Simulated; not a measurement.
# Br on Cr(100): change of the work function, part 2 of 5

Wanted: Δφ(θ) for Br/Cr(100), starting from the hollow site.

Plane-wave DFT, RPBE, built-in PAW.

So far, work function, upper face (eV): step 2 (the clean slab) 3.59.

## 3. The covered slab, k-mesh 5×5×1, coverage 0.25 ML

System of this step: Br/Cr(100). The cell holds 21 atoms: 20 Cr and 1 Br. Cell: a = 5.760 Å, b = 5.760 Å, c = 25.629 Å, α = 90.0°, β = 90.0°, γ = 90.0°. Vacuum lies along c.

The clean slab as it ended is repeated in the plane and the adsorbate is set on one face; the cell's size fixes the coverage, and the k-mesh shrinks with it to keep the sampling density about even. Adsorbate and upper layers relax, since the dipole depends on the height.

input.yaml

```yaml
crystal:
  lattice:
    - [5.76, 0.0, 0.0]
    - [0.0, 5.76, 0.0]
    - [0.0, 0.0, 25.6293122189]
  atoms:
    - { symbol: Cr, position: [0.0, 0.0, 0.3511604183], spin: 2.7 }
    - { symbol: Cr, position: [0.25, 0.25, 0.4073460852], spin: -1.74 }
    - { symbol: Cr, position: [0.0, 0.0, 0.4650911842], spin: 1.55 }
    - { symbol: Cr, position: [0.25, 0.25, 0.523319119], spin: -1.71 }
    - { symbol: Cr, position: [0.0, 0.0, 0.5785156467], spin: 2.65 }
    - { symbol: Cr, position: [0.0, 0.5, 0.3511604183], spin: 2.7 }
    - { symbol: Cr, position: [0.25, 0.75, 0.4073460852], spin: -1.74 }
    - { symbol: Cr, position: [0.0, 0.5, 0.4650911842], spin: 1.55 }
    - { symbol: Cr, position: [0.25, 0.75, 0.523319119], spin: -1.71 }
    - { symbol: Cr, position: [0.0, 0.5, 0.5785156467], spin: 2.65 }
    - { symbol: Cr, position: [0.5, 0.0, 0.3511604183], spin: 2.7 }
    - { symbol: Cr, position: [0.75, 0.25, 0.4073460852], spin: -1.74 }
    - { symbol: Cr, position: [0.5, 0.0, 0.4650911842], spin: 1.55 }
    - { symbol: Cr, position: [0.75, 0.25, 0.523319119], spin: -1.71 }
    - { symbol: Cr, position: [0.5, 0.0, 0.5785156467], spin: 2.65 }
    - { symbol: Cr, position: [0.5, 0.5, 0.3511604183], spin: 2.7 }
    - { symbol: Cr, position: [0.75, 0.75, 0.4073460852], spin: -1.74 }
    - { symbol: Cr, position: [0.5, 0.5, 0.4650911842], spin: 1.55 }
    - { symbol: Cr, position: [0.75, 0.75, 0.523319119], spin: -1.71 }
    - { symbol: Cr, position: [0.5, 0.5, 0.5785156467], spin: 2.65 }
    - { symbol: Br, position: [0.25, 0.25, 0.6488395817] }
magnetization:
  spin_polarized: true
kpoints:
  mp_grid: { grid: [5, 5, 1] }
hamiltonian:
  xc: rpbe
scf:
  occupations: { method: fermi_dirac, width: 0.1 }
  convergence: { dr2_threshold: 1.0e-08 }
efield:
  axis: 3
  dipole_correction: true
  ramp_position: 0.97
  ramp_width: 0.06
relax:
  f_tol: 0.02
  max_steps: 60
  constraints: [{ sites: [0, 1, 5, 6, 10, 11, 15, 16] }]
output:
  bader: true
  dos: { projected: true, e_range: [-8, 4] }
  write_potential: true
  write_density: true
  volumetric_format: npy
  elf: true
```

Command:

```console
dft run input.yaml --threads 4 --pin off --max-ram 12288MiB --backend cpu --events-out ev --progress --plain --runs-dir out
```

Numbers of over 12 decimals in the logs are rounded to 6 here.

Log:

```text
[...]
Crystal: 21 atoms, lattice volume = 850.319 Å³
Basis set: ecut = 420 eV, 16729 PW (Γ), exchange–correlation on 80×80×360 points (8 copies of the dense FFT grid, shifted against one another)
Bands: 198, of which v1, the nominal top of the filled ones, is band 144 counted from 1 (143 counted from 0)
Symmetry: 8 space group operations
k-points: 6 of 25
[...]
Starting moments: Σ|m| = 41.4 μB on 20 of 21 sites
[...]
SCF iter   1: F=—  HF=-70461.530348 eV  |F-HF|=—  |Δ(HF+E_count)|=         —  Δρ=5.52e-2 (↑5.52e-2 ↓5.19e-2)  dr2=1.25e2  dr2_m=1.03e0  M=12.877 μB ∫|m|=33.588 μB  β_m=1.00  ethr=3.10e-3  p=-0.000 e·Å  D=-2.86e-7 V/Å  ΔV_dip=0.00 eV  dr2_dipole=1.01e-1  V_vac-E_F(+/−)=6.10/6.10 eV  ⟨swp⟩=9.7  Hψ=11996  notcnv=0
[...]
SCF iter  17: F=-70425.953792 eV  HF=-70425.953792 eV  |F-HF|=6.11e-10  |Δ(HF+E_count)|=   1.12e-8  Δρ=4.95e-7 (↑3.46e-7 ↓4.95e-7)  dr2=6.49e-9  dr2_m=3.04e-10  M=15.740 μB ∫|m|=45.681 μB  ethr=2.45e-12  p=-0.052 e·Å  D=-1.10e-2 V/Å  ΔV_dip=0.28 eV  dr2_dipole=1.75e-10  V_vac-E_F(+/−)=3.85/3.57 eV  ⟨swp⟩=11.2  Hψ=15410  notcnv=0
SCF 1 converged in 17 iterations: F = -70425.953792 eV  dr2 = 6.49e-9
[...]
relax step   1: F+E_penalty+E_count = -70425.95379194 eV  Δ(F+E_penalty+E_count) = +0.000e0 eV  max|allowed force component| = 7.668e-1 eV/Å  Δτ_max = 0.0000 Å  (17 SCF iters, accepted)
[...]
SCF iter  12: F=-70426.084920 eV  HF=-70426.084920 eV  |F-HF|=1.83e-9  |Δ(HF+E_count)|=   4.73e-9  Δρ=3.30e-7 (↑3.09e-7 ↓3.30e-7)  dr2=3.56e-9  dr2_m=1.77e-10  M=15.582 μB ∫|m|=45.556 μB  ethr=1.00e-12  p=-0.090 e·Å  D=-1.92e-2 V/Å  ΔV_dip=0.49 eV  dr2_dipole=8.72e-11  V_vac-E_F(+/−)=4.06/3.57 eV  ⟨swp⟩=10.8  Hψ=14131  notcnv=0
SCF 2 converged in 12 iterations: F = -70426.084920 eV  dr2 = 3.56e-9
[...]
relax step   2: F+E_penalty+E_count = -70426.08492046 eV  Δ(F+E_penalty+E_count) = -1.311e-1 eV  max|allowed force component| = 1.577e-1 eV/Å  Δτ_max = 0.1986 Å  (12 SCF iters, accepted)
SCF iter   1: F=—  HF=-70426.087343 eV  |F-HF|=—  |Δ(HF+E_count)|=         —  Δρ=3.22e-4 (↑3.22e-4 ↓2.95e-4)  dr2=7.39e-4  dr2_m=4.60e-4  M=15.590 μB ∫|m|=45.600 μB  β_m=1.00  ethr=1.60e-6  p=-0.090 e·Å  D=-1.92e-2 V/Å  ΔV_dip=0.49 eV  dr2_dipole=9.14e-6  V_vac-E_F(+/−)=4.06/3.57 eV  ⟨swp⟩=2.8  Hψ=4613  notcnv=0  defer=24
[...]
SCF iter  10: F=-70426.086873 eV  HF=-70426.086873 eV  |F-HF|=3.06e-9  |Δ(HF+E_count)|=  4.66e-10  Δρ=3.18e-7 (↑3.05e-7 ↓3.18e-7)  dr2=6.09e-9  dr2_m=1.46e-10  M=15.591 μB ∫|m|=45.605 μB  ethr=1.79e-12  p=-0.089 e·Å  D=-1.90e-2 V/Å  ΔV_dip=0.49 eV  dr2_dipole=7.93e-10  V_vac-E_F(+/−)=4.05/3.57 eV  ⟨swp⟩=7.3  Hψ=14090  notcnv=0
SCF 3 converged in 10 iterations: F = -70426.086873 eV  dr2 = 6.09e-9
relax step   3: F+E_penalty+E_count = -70426.08687275 eV  Δ(F+E_penalty+E_count) = -1.952e-3 eV  max|allowed force component| = 9.801e-2 eV/Å  Δτ_max = 0.0045 Å  (10 SCF iters, accepted)
SCF iter   1: F=—  HF=-70426.088075 eV  |F-HF|=—  |Δ(HF+E_count)|=         —  Δρ=2.89e-4 (↑2.89e-4 ↓2.57e-4)  dr2=6.28e-4  dr2_m=3.52e-4  M=15.603 μB ∫|m|=45.661 μB  β_m=1.00  ethr=2.15e-6  p=-0.089 e·Å  D=-1.90e-2 V/Å  ΔV_dip=0.49 eV  dr2_dipole=2.86e-6  V_vac-E_F(+/−)=4.05/3.57 eV  ⟨swp⟩=2.6  Hψ=4307  notcnv=0  defer=18
[...]
SCF iter   9: F=-70426.087558 eV  HF=-70426.087558 eV  |F-HF|=4.61e-9  |Δ(HF+E_count)|=   1.11e-8  Δρ=3.93e-7 (↑2.38e-7 ↓3.93e-7)  dr2=4.69e-9  dr2_m=2.70e-10  M=15.603 μB ∫|m|=45.665 μB  ethr=1.00e-12  p=-0.088 e·Å  D=-1.87e-2 V/Å  ΔV_dip=0.48 eV  dr2_dipole=6.08e-10  V_vac-E_F(+/−)=4.05/3.57 eV  ⟨swp⟩=7.8  Hψ=14735  notcnv=0
SCF 4 converged in 9 iterations: F = -70426.087558 eV  dr2 = 4.69e-9
relax step   4: F+E_penalty+E_count = -70426.08755766 eV  Δ(F+E_penalty+E_count) = -6.849e-4 eV  max|allowed force component| = 1.483e-2 eV/Å  Δτ_max = 0.0067 Å  (9 SCF iters, accepted)
NSCF: frozen V_eff on 6 k-points
the band table was solved once a step of the walk had ended and its energy, with any forces and stress, was formed, with the checks that follow a solve (8358 applications of the Hamiltonian). They found nothing against the state; the energy, forces and stress were not computed again (output.eigenvalues in the input reference)
[...]
SCF converged after 9 iterations
Magnetization: 15.6030 μB (151.3015 up, 135.6985 down)
Absolute magnetization: 45.6647 μB (∫|ρ↑−ρ↓|, with the PAW one-centre terms)
[...]
Per-site moments (μB) at R_I (Å): [(2.686880, 1.028838), (-1.743436, 1.028838), (1.490504, 1.026015), (-1.716978, 1.026015), (2.529177, 1.023791), (2.686880, 1.028838), (-1.726880, 1.028838), (1.490504, 1.026015), (-1.700377, 1.023791), (2.529177, 1.023791), (2.686880, 1.028838), (-1.726880, 1.028838), (1.490504, 1.026015), (-1.700377, 1.023791), (2.529177, 1.023791), (2.686880, 1.028838), (-1.723155, 1.028838), (1.490504, 1.026015), (-1.690480, 1.031468), (2.529177, 1.023791), (-0.028330, 1.163142)]
Free energy (F): -70426.087558 eV
[...]
Internal energy: -70425.672848 eV  (E = F + TS)
E sigma→0 (E₀):  -70425.880203 eV
Entropy (-TS):   -0.414709 eV (-19.748 meV/atom)
Fermi energy:    3.006105 eV
Dipole field:    D = -0.018754 V/Å  (p = -0.088129 e·Å, saw-weighted, corrected)
Work function:   Φ+ = 4.0472 eV   Φ− = 3.5666 eV
[...]
--- Forces (eV/Å), atoms counted from 1 ---
  atom   1  Cr    -0.00359468    -0.00359468     0.15084471
  atom   2  Cr    -0.00000000     0.00000000    -0.23500455
  atom   3  Cr    -0.00355689    -0.00355689     0.00356853
  atom   4  Cr    -0.00000000    -0.00000000    -0.01482664
  atom   5  Cr    -0.00279582    -0.00279582     0.00450214
  atom   6  Cr    -0.00359468     0.00359468     0.15084471
  atom   7  Cr    -0.00000000     0.00000000    -0.13533109
  atom   8  Cr    -0.00355689     0.00355689     0.00356853
  atom   9  Cr     0.00000000    -0.00000000    -0.00579922
  atom  10  Cr    -0.00279582     0.00279582     0.00450214
  atom  11  Cr     0.00359468    -0.00359468     0.15084471
  atom  12  Cr    -0.00000000    -0.00000000    -0.13533109
  atom  13  Cr     0.00355689    -0.00355689     0.00356853
  atom  14  Cr    -0.00000000    -0.00000000    -0.00579922
  atom  15  Cr     0.00279582    -0.00279582     0.00450214
  atom  16  Cr     0.00359468     0.00359468     0.15084471
  atom  17  Cr    -0.00000000    -0.00000000    -0.10352453
  atom  18  Cr     0.00355689     0.00355689     0.00356853
  atom  19  Cr     0.00000000     0.00000000     0.00187260
  atom  20  Cr     0.00279582     0.00279582     0.00450214
  atom  21  Br    -0.00000000    -0.00000000    -0.00185973
  max |Σ_I F_I| component: 5.80e-5 eV/Å
--- Band table (eV; the first three rows and the last of 12) ---
  k-point 0 ↑: bands = [... 140 lower, 2.4007, 2.5025, 2.6800, 2.7102, 2.7681, 2.7694, 2.9228, 2.9888, ... 50 higher]
  k-point 1 ↑: bands = [... 140 lower, 2.4027, 2.4238, 2.4620, 2.5910, 2.6830, 2.7015, 2.7371, 2.7678, ... 50 higher]
  k-point 2 ↑: bands = [... 140 lower, 2.1891, 2.2279, 2.2466, 2.3790, 2.3898, 2.5197, 2.6509, 2.6856, ... 50 higher]
  k-point 5 ↓: bands = [... 140 lower, 4.0642, 4.0796, 4.1052, 4.1087, 4.1657, 4.1770, 4.2107, 4.2805, ... 50 higher]
--- Relaxed structure (4 steps of the walk, 4 accepted, 0 SCFs on fresh bases) ---
  F+E_penalty+E_count = -70426.08755766 eV   max|allowed force component| = 1.483e-2 eV/Å
  atoms:
    - { symbol: Cr, position: [0.0, 0.0, 0.351160] }
    - { symbol: Cr, position: [0.25, 0.25, 0.407346] }
    - { symbol: Cr, position: [-0.00106565, -0.00106565, 0.465046] }
    - { symbol: Cr, position: [0.25, 0.25, 0.520282] }
    - { symbol: Cr, position: [0.00581238, 0.00581238, 0.578598] }
    - { symbol: Cr, position: [0.0, 0.5, 0.351160] }
    - { symbol: Cr, position: [0.25, 0.750000, 0.407346] }
    - { symbol: Cr, position: [-0.00106565, 0.501066, 0.465046] }
    - { symbol: Cr, position: [0.25, 0.750000, 0.523274] }
    - { symbol: Cr, position: [0.00581238, 0.494188, 0.578598] }
    - { symbol: Cr, position: [0.5, 0.0, 0.351160] }
    - { symbol: Cr, position: [0.750000, 0.25, 0.407346] }
    - { symbol: Cr, position: [0.501066, -0.00106565, 0.465046] }
    - { symbol: Cr, position: [0.750000, 0.25, 0.523274] }
    - { symbol: Cr, position: [0.494188, 0.00581238, 0.578598] }
    - { symbol: Cr, position: [0.5, 0.5, 0.351160] }
    - { symbol: Cr, position: [0.750000, 0.750000, 0.407346] }
    - { symbol: Cr, position: [0.501066, 0.501066, 0.465046] }
    - { symbol: Cr, position: [0.750000, 0.750000, 0.524669] }
    - { symbol: Cr, position: [0.494188, 0.494188, 0.578598] }
    - { symbol: Br, position: [0.25, 0.25, 0.656579] }
--- Bader charges: 21 sites ---
  site symbol  charge [e]  shift [e]    m [muB]
     0     Cr      0.0521     0.0002     3.1439
     1     Cr     -0.0541     0.0002    -1.8846
     2     Cr      0.0204     0.0000     1.5842
     3     Cr     -0.0101     0.0001    -1.8654
     4     Cr      0.1950     0.0004     2.8603
     5     Cr      0.0521     0.0002     3.1439
     6     Cr     -0.0665     0.0002    -1.8655
     7     Cr      0.0204     0.0000     1.5842
     8     Cr     -0.0497     0.0003    -1.8415
     9     Cr      0.1949     0.0004     2.8603
    10     Cr      0.0521     0.0002     3.1439
    11     Cr     -0.0665     0.0002    -1.8655
    12     Cr      0.0204     0.0000     1.5842
    13     Cr     -0.0497     0.0003    -1.8415
    14     Cr      0.1950     0.0004     2.8603
    15     Cr      0.0521     0.0002     3.1439
    16     Cr     -0.0704     0.0002    -1.8609
    17     Cr      0.0204     0.0000     1.5842
    18     Cr     -0.0419     0.0002    -1.8185
    19     Cr      0.1949     0.0004     2.8603
    20     Br     -0.6610     0.0009     0.0929
  estimated error of the sums over rays = 6.0e-4 e
```

Wall time 8.9 min (4 threads of Arm Neoverse V1, shared host); peak memory 4.3 GiB; 34 min of CPU time.

Step by step:

```csv
step,energy less that of the first step (eV),largest force component (eV/Å)
1,0.0000,0.7668
2,-0.1311,0.1577
3,-0.1331,0.0980
4,-0.1338,0.0148
```

Forces are held to the 8 operations that the run works with; a distortion that breaks them can't arise in this run.

The atoms that moved most (Å):

```csv
atom,dx,dy,dz,length
Br21,0.000,0.000,0.198,0.198
Cr4,0.000,0.000,-0.078,0.078
Cr5,0.033,0.033,0.002,0.047
Cr15,-0.033,0.033,0.002,0.047
Cr10,0.033,-0.033,0.002,0.047
Cr20,-0.033,-0.033,0.002,0.047
Cr19,0.000,0.000,0.035,0.035
Cr18,0.006,0.006,-0.001,0.009
```

Final coordinates:

```
Cr Br
1.0
     5.76000    0.00000    0.00000
     0.00000    5.76000    0.00000
     0.00000    0.00000   25.62931
Cr Br
20 1
Direct
  0.00000 0.00000 0.35116
  0.25000 0.25000 0.40735
  0.99893 0.99893 0.46505
  0.25000 0.25000 0.52028
  0.00581 0.00581 0.57860
  0.00000 0.50000 0.35116
  0.25000 0.75000 0.40735
  0.99893 0.50107 0.46505
  0.25000 0.75000 0.52327
  0.00581 0.49419 0.57860
  0.50000 0.00000 0.35116
  0.75000 0.25000 0.40735
  0.50107 0.99893 0.46505
  0.75000 0.25000 0.52327
  0.49419 0.00581 0.57860
  0.50000 0.50000 0.35116
  0.75000 0.75000 0.40735
  0.50107 0.50107 0.46505
  0.75000 0.75000 0.52467
  0.49419 0.49419 0.57860
  0.25000 0.25000 0.65658
```

This step gave:

| Quantity | Value |
| --- | --- |
| energy at zero smearing | -70425.8802 eV |
| total moment | 15.60 μB |
| work function, upper face | 4.047 eV |
| work function, lower face | 3.567 eV |
| dipole along the normal | -0.08813 e·Å |
| step between the vacuum levels | 0.4807 eV |

Running mean over 1.44 Å of the planar mean; the ramp of the sawtooth is left out. Electron's electrostatic potential energy less the Fermi level against z:

z (Å), electron's electrostatic potential energy less the Fermi level (eV) and a bar from the least value:
```
      3.0       3.57 #############################
      3.5       3.57 #############################
      4.0       3.57 #############################
      4.5       3.56 #############################
      5.0       3.56 #############################
      5.5       3.54 #############################
      6.0       3.50 #############################
      6.5       3.36 #############################
      7.0       2.98 ############################
      7.5       1.81 #########################
      8.0      -1.49 ##################
      8.5      -5.98 #########
      9.0      -9.04 ##
      9.5      -9.77 
     10.0      -9.89 
     10.5      -9.80 
     11.0      -9.62 #
     11.5      -9.59 #
     12.0      -9.63 #
     12.5      -9.55 #
     13.0      -9.61 #
     13.5      -9.84 
     14.0      -9.94 
     14.5      -9.78 
     15.0      -8.45 ###
     15.5      -4.98 ###########
     16.0      -1.85 #################
     16.5      -0.80 ####################
     17.0      -0.23 #####################
     17.5       1.41 ########################
     18.0       3.11 ############################
     18.5       3.85 ##############################
     19.0       4.00 ##############################
     19.5       4.04 ##############################
     20.0       4.04 ##############################
     20.5       4.05 ##############################
     21.0       4.05 ##############################
     21.5       4.05 ##############################
     22.0       4.05 ##############################
     22.5       4.05 ##############################
```

The density of states has structure finer than the step of the table below, so its rows give means over 0.5 eV, whole bins alone (the curve runs from -8 to 1.98 eV). Peaks (eV: height): total -2.56: 58.1, -2.20: 48.7, -2.02: 49.7, 1.26: 74.6, 1.44: 64.2, 1.53: 83.2, 1.68: 79.8; up -2.56: 36.7, -2.32: 32.7, -2.20: 32.7, -2.02: 37.9, 1.14: 33.0, 1.53: 42.7, 1.68: 61.2; down -2.74: 32.1, -2.11: 27.3, 1.08: 33.8, 1.26: 50.3, 1.44: 37.0, 1.53: 40.5, 1.71: 29.9.

Table of density of states by energy, zero at the Fermi level; means over each step; values in states/eV a cell:

```csv
energy (eV),total,up,down
-7.5,0,0,0
-7.0,0.865,0.451,0.414
-6.5,1.75,0.904,0.849
-6.0,1.47,0.875,0.596
-5.5,4.00,2.22,1.78
-5.0,6.62,4.02,2.60
-4.5,9.29,3.91,5.39
-4.0,9.82,5.05,4.77
-3.5,18.7,10.2,8.42
-3.0,26.6,15.7,10.9
-2.5,31.5,15.5,16.0
-2.0,35.5,22.7,12.8
-1.5,34.8,19.0,15.8
-1.0,39.3,21.9,17.4
-0.5,21.9,13.8,8.11
0.0,11.6,8.56,3.05
0.5,15.7,8.66,7.00
1.0,42.6,17.8,24.9
1.5,49.3,21.9,27.5
```

Projected DOS per atom over height of the atomic layer and energy from the Fermi level. Layers: Cr4 Cr4 Cr4 Cr4 Cr4 Br from below.

Ten even steps from '_' (0.00 states/eV) to '@' (5.34 states/eV), each cell a mean:
```
::--------__
==++**++==__
::::::::::__
..__..__..__
..______..__
::..::..::__
==--::--==__
----------__
----------__
::--::--::__
::--::--::__
..::::::..__
__..::..____
__________..
__________@@
__________==
__________..
____________
____________
____________
____________
____________
```
Columns: height of the atomic layer (Å) from 9 to 16.8 (not evenly spaced); rows upwards: energy from the Fermi level (eV) from -7.96 to 1.95.

Projected DOS per atom, spin up over height of the atomic layer and energy from the Fermi level. Layers: Cr4 Cr4 Cr4 Cr4 Cr4 Br from below.

Values in states/eV, 22 rows by 6 columns, each cell a mean:
```
0.34 1.40 0.56 1.44 0.41 0.11
0.42 1.73 1.28 1.76 0.52 0.13
0.27 0.88 0.49 0.99 0.57 0.21
0.61 0.44 0.30 0.30 0.41 0.08
0.70 0.27 0.26 0.20 0.55 0.04
0.97 0.27 0.78 0.23 1.05 0.07
1.76 0.46 0.88 0.47 1.68 0.19
1.42 0.38 1.05 0.44 1.44 0.16
1.67 0.63 1.52 0.67 1.36 0.13
1.25 0.56 0.91 0.58 1.28 0.23
0.83 0.43 0.64 0.46 0.87 0.22
0.80 0.55 0.90 0.46 0.58 0.18
0.37 0.36 0.77 0.36 0.28 0.20
0.15 0.18 0.30 0.18 0.12 0.29
0.11 0.10 0.13 0.11 0.17 2.00
0.07 0.09 0.08 0.08 0.18 1.41
0.05 0.08 0.08 0.08 0.12 0.68
0.03 0.04 0.04 0.04 0.04 0.16
0.02 0.05 0.07 0.06 0.03 0.04
0.01 0.04 0.05 0.04 0.02 0.02
0.00 0.00 0.00 0.00 0.00 0.00
0.00 0.00 0.00 0.00 0.00 0.00
```
Columns: height of the atomic layer (Å) from 9 to 16.8 (not evenly spaced); rows upwards: energy from the Fermi level (eV) from -7.96 to 1.95.

Projected DOS per atom, spin down over height of the atomic layer and energy from the Fermi level. Layers: Cr4 Cr4 Cr4 Cr4 Cr4 Br from below.

Ten even steps from '_' (0.00 states/eV) to '@' (3.34 states/eV), each cell a mean:
```
--..--..==__
++--**--++__
--..::..--__
____..______
____________
..........__
..--..--..__
..--..--..__
__--..--____
__--..--____
..==..--..__
__::..::____
__......____
__________..
__________@@
__________::
__________..
____________
____________
____________
____________
____________
```
Columns: height of the atomic layer (Å) from 9 to 16.8 (not evenly spaced); rows upwards: energy from the Fermi level (eV) from -7.96 to 1.95.

Site moment by atom:

```csv
atom,site moment (μB)
Cr1,2.69
Cr2,-1.74
Cr3,1.49
Cr4,-1.72
Cr5,2.53
Cr6,2.69
Cr7,-1.73
Cr8,1.49
Cr9,-1.70
Cr10,2.53
Cr11,2.69
Cr12,-1.73
Cr13,1.49
Cr14,-1.70
Cr15,2.53
Cr16,2.69
Cr17,-1.72
Cr18,1.49
Cr19,-1.69
Cr20,2.53
Br21,-0.03
```

Spin density in the ca plane at fractional y = 0.250, with atoms of Cr and Br within 0.2 Å of it.

Ten even steps from '0' (-2.2 e/Å³) to '9' (0.1 e/Å³), each cell a mean:
```
99999999999999999999999999999999999999999999
99999998899999988999999999999999999999999999
99999974589999755899999999999999999999999999
99999850279999601799999999999999999999999999
99999974589999755899999999999999999999999999
99999998899999988999999999999999999999999999
99999999999999999999999999999999999999999999
99999999999999999999999999999999999999999999
99999999999999999999999999999999999999999999
99999987789999877899999999999999999999999999
99999851379998513799999999999999999999999999
99999851379998513799999999999999999999999999
99999987789999877899999999999999999999999999
99999999999999999999999999999999999999999999
99999999999999999999999999999999999999999999
```
Columns run along c (16.0 Å, from fractional 0.31 to 0.93 of the cell), rows up along a (5.8 Å). Atoms in or near the plane, at fractional coordinates: Cr at (0.41, 0.25), Cr at (0.52, 0.25), Cr at (0.41, 0.75), Cr at (0.52, 0.75), Br at (0.66, 0.25).

(Continued in part 3 of 5.)

[Logs are printed without paths, hosts, clocks, repeated set-up lines and the standing remarks that a program may print on its own settings, such as how far it seeks lower states.]

[Hosts, paths, dates, database ids (printed as entryN), source tags and the programs' standing remarks are cut or masked in the printed files.]

[Maps of the electrostatic potential energy from the program leave out the sawtooth potential of an applied field or a dipole correction, so their vacuum need not be flat; planar profiles and work functions include it.]
